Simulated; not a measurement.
# CH on Ti(0001), ontop start, 2x2 cell: work function, bands and core levels, part 2 of 5

Aim: how the adsorbate changes the work function, the valence spectrum and the core levels in CH on Ti(0001), ontop start, 2x2 cell.

DFT, PBE, plane-wave PAW, default files, scalar-relativistic.

So far: The structure; The clean face.

### Step 2. The clean face (continued)

How the area divides among the shells (%):

| shell | 21.2 eV | 40.8 eV | 1486.7 eV | 2150 eV | 8047.8 eV |
| --- | --- | --- | --- | --- | --- |
| Ti 4s | 1.4 | 1.3 | 48.5 | 65.2 | 95.6 |
| Ti 4p* | 0.1 | 0.0 | 1.8 | 1.8 | 0.8 |
| Ti 3d | 98.5 | 98.7 | 49.6 | 33.0 | 3.6 |

Cross sections used, in Mb an electron:

| shell | 21.2 eV | 40.8 eV | 1486.7 eV | 2150 eV | 8047.8 eV |
| --- | --- | --- | --- | --- | --- |
| Ti 4s | 0.081 | 0.061 | 2.3e-4 | 1.0e-4 | 4.7e-6 |
| Ti 4p* | 0.049 | 0.013 | 5.3e-5 | 1.9e-5 | 2.8e-7 |
| Ti 3d | 2.5 | 2.0 | 9.2e-5 | 2.2e-5 | 7.8e-8 |

At the Fermi level the DOS is 8.18 states/eV a cell, and on the broadened curves Ti 3d holds 85 % of the total there.

### Step 3. Relaxing the atoms

System of this step: Ti16HC. The cell holds 18 atoms: 1 H, 1 C and 16 Ti. Its edges and angles: a = 5.880 Å, b = 5.880 Å, c = 25.025 Å, α = 90.0°, β = 90.0°, γ = 60.0°. It derives from Ti. How the cell was made: adsorbate; added: CH; site: ontop; coverage 0.25 monolayer; cell: 2x2; on one face. Regions: ad, 2 atoms (1 H and 1 C); L1, 4 atoms (4 Ti); L2, 4 atoms (4 Ti); L3, 4 atoms (4 Ti); rest, 4 atoms (4 Ti). Vacuum lies along c.

The cut or typed positions aren't at rest, and spectra shift with geometry, so the relaxation comes first. 8 atoms are held to stand for the bulk. A dipole correction cancels the field between unlike faces.

Input file input.yaml:

```yaml
crystal:
  lattice:
    - [5.88, 0.0, 0.0]
    - [2.94, 5.0922293743, 0.0]
    - [0.0, 0.0, 25.025]
  atoms:
    - { symbol: H, position: [0.000662675, 0.0, 0.7002997] }
    - { symbol: C, position: [0.001684527, 0.0, 0.656343656] }
    - { symbol: Ti, position: [0.0, 0.0, 0.578421578] }
    - { symbol: Ti, position: [0.5, 0.0, 0.578421578] }
    - { symbol: Ti, position: [0.0, 0.5, 0.578421578] }
    - { symbol: Ti, position: [0.5, 0.5, 0.578421578] }
    - { symbol: Ti, position: [0.833333333, 0.333333333, 0.485514486] }
    - { symbol: Ti, position: [0.333333333, 0.333333333, 0.485514486] }
    - { symbol: Ti, position: [0.833333333, 0.833333333, 0.485514486] }
    - { symbol: Ti, position: [0.333333333, 0.833333333, 0.485514486] }
    - { symbol: Ti, position: [0.0, 0.0, 0.392607393] }
    - { symbol: Ti, position: [0.5, 0.0, 0.392607393] }
    - { symbol: Ti, position: [0.0, 0.5, 0.392607393] }
    - { symbol: Ti, position: [0.5, 0.5, 0.392607393] }
    - { symbol: Ti, position: [0.833333333, 0.333333333, 0.2997003] }
    - { symbol: Ti, position: [0.333333333, 0.333333333, 0.2997003] }
    - { symbol: Ti, position: [0.833333333, 0.833333333, 0.2997003] }
    - { symbol: Ti, position: [0.333333333, 0.833333333, 0.2997003] }
kpoints:
  mp_grid: { grid: [6, 6, 1] }
scf:
  occupations: { method: fermi_dirac, width: 0.05 }
  n_extra_bands: 14
hamiltonian:
  xc: pbe
  pseudopotentials: { kind: paw }
output:
  forces: true
  write_potential: true
  volumetric_format: []
efield:
  axis: 3
  dipole_correction: true
relax:
  f_tol: 0.03
  max_steps: 45
  constraints: [{ sites: [10, 11, 12, 13, 14, 15, 16, 17] }]
```

Command:

```bash
> dft run input.yaml --threads 8 --pin off --max-ram 20480MiB --backend cpu --events-out ev --progress --plain --runs-dir out
```

Numbers of over 12 decimals in the logs are rounded to 6 here.

Log:

```text
[...]
Crystal: 18 atoms, lattice volume = 749.306 Å³
Basis set: ecut = 420 eV, 14567 PW (Γ), exchange–correlation on 80×80×360 points (8 copies of the dense FFT grid, shifted against one another)
Bands: 113, of which v1, the nominal top of the filled ones, is band 99 counted from 1 (98 counted from 0)
Symmetry: 1 space group operations
[...]
k-points: 20 of 36 (time reversal used)
[...]
SCF iter   1: F=—  HF=-40253.175081 eV  |F-HF|=—  |Δ(HF+E_count)|=         —  Δρ=1.46e-2  dr2=4.00e1  ethr=1.77e-3  p=0.017 e·Å  D=4.05e-3 V/Å  ΔV_dip=-0.10 eV  dr2_dipole=1.99e1  V_vac-E_F(+/−)=4.15/4.26 eV  ⟨swp⟩=9.6  Hψ=10785  notcnv=0
[...]
SCF iter   8: F=-40252.826590 eV  HF=-40252.826593 eV  |F-HF|=3.51e-6  |Δ(HF+E_count)|=   4.88e-6  Δρ=1.35e-5  dr2=4.75e-6  ethr=1.14e-8  p=0.004 e·Å  D=1.01e-3 V/Å  ΔV_dip=-0.03 eV  dr2_dipole=1.58e-6  V_vac-E_F(+/−)=4.42/4.45 eV  ⟨swp⟩=14.1  Hψ=20855  notcnv=0
WARN: efield: at this solve's end the planar-averaged density reaches 1.19e-5 e/Å³ inside the ramp window [0.9100, 0.0900] (bound 1e-5 e/Å³); the window's nearer edge stands 5.25 Å from this solve's nearest atom along the axis. Its work functions, free energy, forces, stress, dipole, levels and responses can be off, and this figure does not tell by how much. A short vacuum, a low `basis.ecutwfc` or `basis.ecutrho_ratio` and negative occupations (`scf.occupations.method`) can put density there. See the manual's quickstart, § The vacuum guard
SCF 1 converged in 8 iterations: F = -40252.826590 eV  dr2 = 4.75e-6
[...]
relax step   1: F+E_penalty+E_count = -40252.82658973 eV  Δ(F+E_penalty+E_count) = +0.000e0 eV  max|allowed force component| = 2.075e0 eV/Å  Δτ_max = 0.0000 Å  (8 SCF iters, dr2 threshold 2.25e-5 eV, accepted)
[...]
SCF iter   1: F=—  HF=-40253.532766 eV  |F-HF|=—  |Δ(HF+E_count)|=         —  Δρ=1.38e-2  dr2=7.19e0  ethr=3.10e-3  p=0.004 e·Å  D=1.01e-3 V/Å  ΔV_dip=-0.03 eV  dr2_dipole=7.90e-1  V_vac-E_F(+/−)=4.41/4.44 eV  ⟨swp⟩=4.0  Hψ=4920  notcnv=0
efield: sawtooth ramp at fractional position 0.9463 (placed anew in the vacuum of the place that an earlier solve handed on: the zero of the levels moves with the ramp), width 0.1000; the density the first Hamiltonian is built on has a dipole p = 0.004 e·Å; the dipole correction subtracts the counter field D = 1.01e-3 V/Å, which shifts the + side's vacuum level by -0.03 eV against the − side's; the planar-averaged density in the ramp window peaks in size at 1.1e-5 e/Å³
[...]
SCF iter   2: F=—  HF=-40253.370922 eV  |F-HF|=—  |Δ(HF+E_count)|=   1.62e-1  Δρ=8.66e-3  dr2=1.45e0  ethr=3.10e-3  p=0.125 e·Å  D=3.02e-2 V/Å  ΔV_dip=-0.75 eV  dr2_dipole=3.16e-1  V_vac-E_F(+/−)=3.70/4.45 eV  ⟨swp⟩=2.2  Hψ=3597  notcnv=0
[...]
SCF iter   7: F=-40253.234073 eV  HF=-40253.234071 eV  |F-HF|=2.09e-6  |Δ(HF+E_count)|=   2.01e-5  Δρ=4.49e-5  dr2=2.05e-5  ethr=5.08e-8  p=0.053 e·Å  D=1.27e-2 V/Å  ΔV_dip=-0.32 eV  dr2_dipole=2.42e-7  V_vac-E_F(+/−)=4.12/4.44 eV  ⟨swp⟩=14.3  Hψ=23718  notcnv=0
SCF 2 converged in 7 iterations: F = -40253.234073 eV  dr2 = 2.05e-5
[...]
relax step   2: F+E_penalty+E_count = -40253.23407321 eV  Δ(F+E_penalty+E_count) = -4.075e-1 eV  max|allowed force component| = 7.075e-1 eV/Å  Δτ_max = 0.1947 Å  (7 SCF iters, dr2 threshold 1.00e-4 eV, accepted)
[...]
SCF iter   7: F=-40253.372199 eV  HF=-40253.372205 eV  |F-HF|=5.85e-6  |Δ(HF+E_count)|=   1.81e-5  Δρ=3.58e-5  dr2=2.17e-5  ethr=1.59e-8  p=0.099 e·Å  D=2.39e-2 V/Å  ΔV_dip=-0.60 eV  dr2_dipole=2.62e-7  V_vac-E_F(+/−)=3.87/4.46 eV  ⟨swp⟩=14.2  Hψ=23346  notcnv=0
SCF 3 converged in 7 iterations: F = -40253.372199 eV  dr2 = 2.17e-5
  Residual-converged pass: ⟨swp⟩=1.1  Hψ=2343  notcnv=0  max |occ|·‖R‖ = 7.1e-9 eV (tolerance 1.0e-8 eV)  dr2=2.17e-5  dr2_onsite=4.62e-7  max |Δocc| = 1.7e-11
[...]
relax step   3: F+E_penalty+E_count = -40253.37219908 eV  Δ(F+E_penalty+E_count) = -1.381e-1 eV  max|allowed force component| = 3.275e-1 eV/Å  Δτ_max = 0.1932 Å  (7 SCF iters, dr2 threshold 3.13e-5 eV, accepted)
[... from here on, the SCF cycles and remarks between the steps are left out ...]
relax step   4: F+E_penalty+E_count = -40253.40346598 eV  Δ(F+E_penalty+E_count) = -3.127e-2 eV  max|allowed force component| = 2.330e-1 eV/Å  Δτ_max = 0.2000 Å  (7 SCF iters, dr2 threshold 1.25e-5 eV, accepted)
relax step   5: F+E_penalty+E_count = -40253.46289519 eV  Δ(F+E_penalty+E_count) = -5.943e-2 eV  max|allowed force component| = 4.175e-1 eV/Å  Δτ_max = 0.1990 Å  (6 SCF iters, dr2 threshold 1.16e-5 eV, accepted)
relax step   6: F+E_penalty+E_count = -40253.57379692 eV  Δ(F+E_penalty+E_count) = -1.109e-1 eV  max|allowed force component| = 5.757e-1 eV/Å  Δτ_max = 0.1953 Å  (6 SCF iters, dr2 threshold 8.83e-5 eV, accepted)
relax step   7: F+E_penalty+E_count = -40253.74483749 eV  Δ(F+E_penalty+E_count) = -1.710e-1 eV  max|allowed force component| = 6.712e-1 eV/Å  Δτ_max = 0.1953 Å  (6 SCF iters, dr2 threshold 1.00e-4 eV, accepted)
relax step   8: F+E_penalty+E_count = -40253.97148906 eV  Δ(F+E_penalty+E_count) = -2.267e-1 eV  max|allowed force component| = 7.359e-1 eV/Å  Δτ_max = 0.1996 Å  (6 SCF iters, dr2 threshold 1.00e-4 eV, accepted)
relax step   9: F+E_penalty+E_count = -40254.21371320 eV  Δ(F+E_penalty+E_count) = -2.422e-1 eV  max|allowed force component| = 7.474e-1 eV/Å  Δτ_max = 0.1961 Å  (6 SCF iters, dr2 threshold 1.00e-4 eV, accepted)
relax step  10: F+E_penalty+E_count = -40254.45685162 eV  Δ(F+E_penalty+E_count) = -2.431e-1 eV  max|allowed force component| = 3.749e-1 eV/Å  Δτ_max = 0.1944 Å  (6 SCF iters, dr2 threshold 1.00e-4 eV, accepted)
relax step  11: F+E_penalty+E_count = -40254.57064152 eV  Δ(F+E_penalty+E_count) = -1.138e-1 eV  max|allowed force component| = 1.985e-1 eV/Å  Δτ_max = 0.1947 Å  (6 SCF iters, dr2 threshold 3.54e-5 eV, accepted)
relax step  12: F+E_penalty+E_count = -40254.66870797 eV  Δ(F+E_penalty+E_count) = -9.807e-2 eV  max|allowed force component| = 3.474e-1 eV/Å  Δτ_max = 0.1952 Å  (7 SCF iters, dr2 threshold 9.91e-6 eV, accepted)
relax step  13: F+E_penalty+E_count = -40254.74362017 eV  Δ(F+E_penalty+E_count) = -7.491e-2 eV  max|allowed force component| = 3.010e-1 eV/Å  Δτ_max = 0.1985 Å  (7 SCF iters, dr2 threshold 3.38e-5 eV, accepted)
relax step  14: F+E_penalty+E_count = -40254.82329326 eV  Δ(F+E_penalty+E_count) = -7.967e-2 eV  max|allowed force component| = 1.282e-1 eV/Å  Δτ_max = 0.2000 Å  (6 SCF iters, dr2 threshold 6.80e-5 eV, accepted)
relax step  15: F+E_penalty+E_count = -40254.84453312 eV  Δ(F+E_penalty+E_count) = -2.124e-2 eV  max|allowed force component| = 6.025e-2 eV/Å  Δτ_max = 0.1354 Å  (7 SCF iters, dr2 threshold 2.98e-6 eV, accepted)
SCF iter   1: F=—  HF=-40254.860071 eV  |F-HF|=—  |Δ(HF+E_count)|=         —  Δρ=2.69e-3  dr2=8.07e-2  ethr=4.82e-4  p=0.076 e·Å  D=1.84e-2 V/Å  ΔV_dip=-0.46 eV  dr2_dipole=1.18e-4  V_vac-E_F(+/−)=3.98/4.44 eV  ⟨swp⟩=3.5  Hψ=3928  notcnv=0
[...]
SCF iter   8: F=-40254.848653 eV  HF=-40254.848653 eV  |F-HF|=1.13e-8  |Δ(HF+E_count)|=   1.07e-7  Δρ=9.38e-7  dr2=1.24e-8  ethr=5.08e-11  p=0.075 e·Å  D=1.81e-2 V/Å  ΔV_dip=-0.45 eV  dr2_dipole=4.86e-10  V_vac-E_F(+/−)=3.99/4.44 eV  ⟨swp⟩=12.1  Hψ=15481  notcnv=0
SCF 16 converged in 8 iterations: F = -40254.848653 eV  dr2 = 1.24e-8
[...]
relax step  16: F+E_penalty+E_count = -40254.84865328 eV  Δ(F+E_penalty+E_count) = -4.120e-3 eV  max|allowed force component| = 1.795e-2 eV/Å  Δτ_max = 0.0727 Å  (8 SCF iters, accepted)
NSCF: frozen V_eff on 20 k-points
[...]
SCF converged after 8 iterations
Free energy (F): -40254.848653 eV
[...]
Internal energy: -40254.618522 eV  (E = F + TS)
E sigma→0 (E₀):  -40254.733588 eV
Entropy (-TS):   -0.230131 eV (-12.785 meV/atom)
Fermi energy:    2.588153 eV
Dipole field:    D = 0.018107 V/Å  (p = 0.074979 e·Å, saw-weighted, corrected)
Work function:   Φ+ = 3.9862 eV   Φ− = 4.4392 eV
[...]
--- Forces (eV/Å), atoms counted from 1 ---
  atom   1  H      0.00060426    -0.00584696    -0.00410093
  atom   2  C     -0.00549710    -0.00107681     0.01795163
  atom   3  Ti     0.00450022    -0.00639924     0.00106294
  atom   4  Ti    -0.00036403    -0.00251220    -0.00469313
  atom   5  Ti    -0.00214667     0.00421377     0.00987123
  atom   6  Ti    -0.00166508    -0.00339742    -0.00863362
  atom   7  Ti     0.00214954    -0.00126554     0.00299983
  atom   8  Ti     0.00345004    -0.00031153    -0.00032407
  atom   9  Ti     0.00200856     0.00186530    -0.00059939
  atom  10  Ti     0.00164404    -0.00367604    -0.00591638
  atom  11  Ti    -0.05215368     0.03229527    -0.59295973
  atom  12  Ti     0.05072154     0.03204904    -0.59091851
  atom  13  Ti    -0.00041782     0.00029561    -0.58026870
  atom  14  Ti    -0.00127914    -0.05113879    -0.58734675
  atom  15  Ti    -0.00118022     0.00073272     0.58404586
  atom  16  Ti     0.00045191     0.00069476     0.58445982
  atom  17  Ti    -0.00044098     0.00252451     0.58494613
  atom  18  Ti    -0.00040502     0.00099085     0.59050412
  max |Σ_I F_I| component: 8.03e-5 eV/Å
--- Band table (eV; the first three rows and the last of 20) ---
  k-point 0: bands = [... 95 lower, 2.7724, 2.7802, 2.8400, 3.0231, 3.1505, 3.1550, 3.2699, 3.2714, ... 10 higher]
  k-point 1: bands = [... 95 lower, 2.7329, 2.7394, 2.7644, 2.9210, 3.0095, 3.0424, 3.0560, 3.1288, ... 10 higher]
  k-point 2: bands = [... 95 lower, 2.5133, 2.5572, 2.5678, 2.6173, 2.7278, 2.7521, 2.7691, 2.8070, ... 10 higher]
  k-point 19: bands = [... 95 lower, 2.1878, 2.2813, 2.3056, 2.4422, 2.5153, 2.5776, 2.6419, 2.6892, ... 10 higher]
--- Relaxed structure (16 steps of the walk, 16 accepted, 0 SCFs on fresh bases) ---
  F+E_penalty+E_count = -40254.84865328 eV   max|allowed force component| = 1.795e-2 eV/Å
  atoms:
    - { symbol: H, position: [0.330456, -0.161755, 0.672643] }
    - { symbol: C, position: [0.331490, -0.163247, 0.628400] }
    - { symbol: Ti, position: [0.00747888, -0.00239939, 0.577928] }
    - { symbol: Ti, position: [0.494558, -0.00250705, 0.577970] }
    - { symbol: Ti, position: [-0.000814712, 0.501275, 0.575434] }
    - { symbol: Ti, position: [0.493990, 0.511705, 0.578132] }
    - { symbol: Ti, position: [0.831537, 0.334860, 0.488972] }
    - { symbol: Ti, position: [0.332802, 0.334756, 0.489008] }
    - { symbol: Ti, position: [0.832141, 0.834856, 0.488954] }
    - { symbol: Ti, position: [0.332052, 0.835058, 0.487036] }
    - { symbol: Ti, position: [0.0, 0.0, 0.392607393] }
    - { symbol: Ti, position: [0.5, 0.0, 0.392607393] }
    - { symbol: Ti, position: [0.0, 0.5, 0.392607393] }
    - { symbol: Ti, position: [0.5, 0.5, 0.392607393] }
    - { symbol: Ti, position: [0.833333, 0.333333333, 0.2997003] }
    - { symbol: Ti, position: [0.333333333, 0.333333333, 0.2997003] }
    - { symbol: Ti, position: [0.833333, 0.833333, 0.2997003] }
    - { symbol: Ti, position: [0.333333, 0.833333, 0.2997003] }
```

It took 7.8 min on 8 threads of Arm Neoverse V1, shared host; peak memory 3.7 GiB; 61 min of CPU time.

The steps of the relaxation:

| step | energy less that of the first step (eV) | largest force component (eV/Å) |
| --- | --- | --- |
| 1 | 0.0000 | 2.0754 |
| 2 | -0.4075 | 0.7075 |
| 3 | -0.5456 | 0.3275 |
| 4 | -0.5769 | 0.2330 |
| 5 | -0.6363 | 0.4175 |
| 6 | -0.7472 | 0.5757 |
| 7 | -0.9182 | 0.6712 |
| 8 | -1.1449 | 0.7359 |
| 9 | -1.3871 | 0.7474 |
| 10 | -1.6303 | 0.3749 |
| 11 | -1.7441 | 0.1985 |
| 12 | -1.8421 | 0.3474 |
| 13 | -1.9170 | 0.3010 |
| 14 | -1.9967 | 0.1282 |
| 15 | -2.0179 | 0.0602 |
| 16 | -2.0221 | 0.0180 |

The atoms that moved most (Å):

| atom | dx | dy | dz | length |
| --- | --- | --- | --- | --- |
| C2 | 1.459 | -0.831 | -0.699 | 1.819 |
| H1 | 1.464 | -0.824 | -0.692 | 1.817 |
| Ti8 | 0.001 | 0.007 | 0.087 | 0.088 |
| Ti7 | -0.006 | 0.008 | 0.087 | 0.087 |
| Ti9 | -0.003 | 0.008 | 0.086 | 0.086 |
| Ti5 | -0.001 | 0.006 | -0.075 | 0.075 |
| Ti6 | -0.001 | 0.060 | -0.007 | 0.060 |
| Ti4 | -0.039 | -0.013 | -0.011 | 0.043 |

Numbers from this step:

```yaml
free_energy: -40254.8487 eV
energy_at_zero_smearing: -40254.7336 eV
smearing_term_ts: 0.2301 eV
fermi_energy: 2.588 eV
symmetry_operations: 1
work_function_upper_face: 3.986 eV
work_function_lower_face: 4.439 eV
```

The relaxation ends 112 meV an atom lower, with a largest force component of 0.018 eV/Å on the free atoms. For the work function, upper face, step 2 gave 4.41 eV; this run, with 18 atoms, gives 3.99 eV (-10 %).

(Continued in part 3 of 5.)

[Logs are printed without paths, hosts, clocks, repeated set-up lines and the standing remarks that a program may print on its own settings, such as how far it seeks lower states.]

[Hosts, paths, dates, database ids (printed as entryN), source tags and the programs' standing remarks are cut or masked in the printed files.]

[Maps of the electrostatic potential energy from the program leave out the sawtooth potential of an applied field or a dipole correction, so their vacuum need not be flat; work functions include it.]
